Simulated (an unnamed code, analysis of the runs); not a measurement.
# Calculated records

**From contact to tunnelling in a linear Na chain**

The cell holds 12 atoms: 12 Na. Cell: a = 7.500 Å, b = 7.500 Å, c = 40.235 Å, α = 90.0°, β = 90.0°, γ = 90.0°. Vacuum lies along a and b. The structure's axis is c.

| Quantity | Value |
| --- | --- |
| method | DFT PBE, plane waves, PAW; transmission of a junction in a chain (and 5 further levels or steps) |
| program | unnamed code and analysis of the runs above |
| settings of one run | stretch of the bond -0.2 Å, cutoff 420 eV, 1×1×3 k-mesh, smearing width 0.05 eV, PAW set soft 2 |
| cost | 12 runs, 4.4 min in all on 4 threads of Arm Neoverse V1, shared host (the runs of this entry) |
| notes | The program’s warnings: xc potential rough in thin density. The lead’s cell of one atom keeps the chain straight and evenly spaced; a zigzag or dimerised form may lie lower. |
| conductance, bond stretched by -0.2 Å | 0.997 G₀ |
| conductance, bond stretched by 0.3 Å | 0.992 G₀ |
| conductance, bond stretched by 0.7 Å | 0.948 G₀ |
| conductance, bond stretched by 1.2 Å | 0.833 G₀ |
| conductance, bond stretched by 1.8 Å | 0.619 G₀ |
| conductance, bond stretched by 2.5 Å | 0.345 G₀ |
| conductance, bond stretched by 3.3 Å | 0.131 G₀ |
| conductance, bond stretched by 4.2 Å | 0.0369 G₀ |
| mean slope of −ln G over the 4 widest gaps | 1.19 per Å, one decade in 1.94 Å |

The conductance falls from 0.997 G₀ to 0.0369 G₀ as the bond goes from -0.2 to 4.2 Å of stretch. The fit over the 4 widest gaps begins near contact or bends, so its slope of 1.19 per Å is a mean and no vacuum decay constant.

[Hosts, paths, dates, database ids (printed as entryN), source tags and the programs' standing remarks are cut or masked in the printed files.]
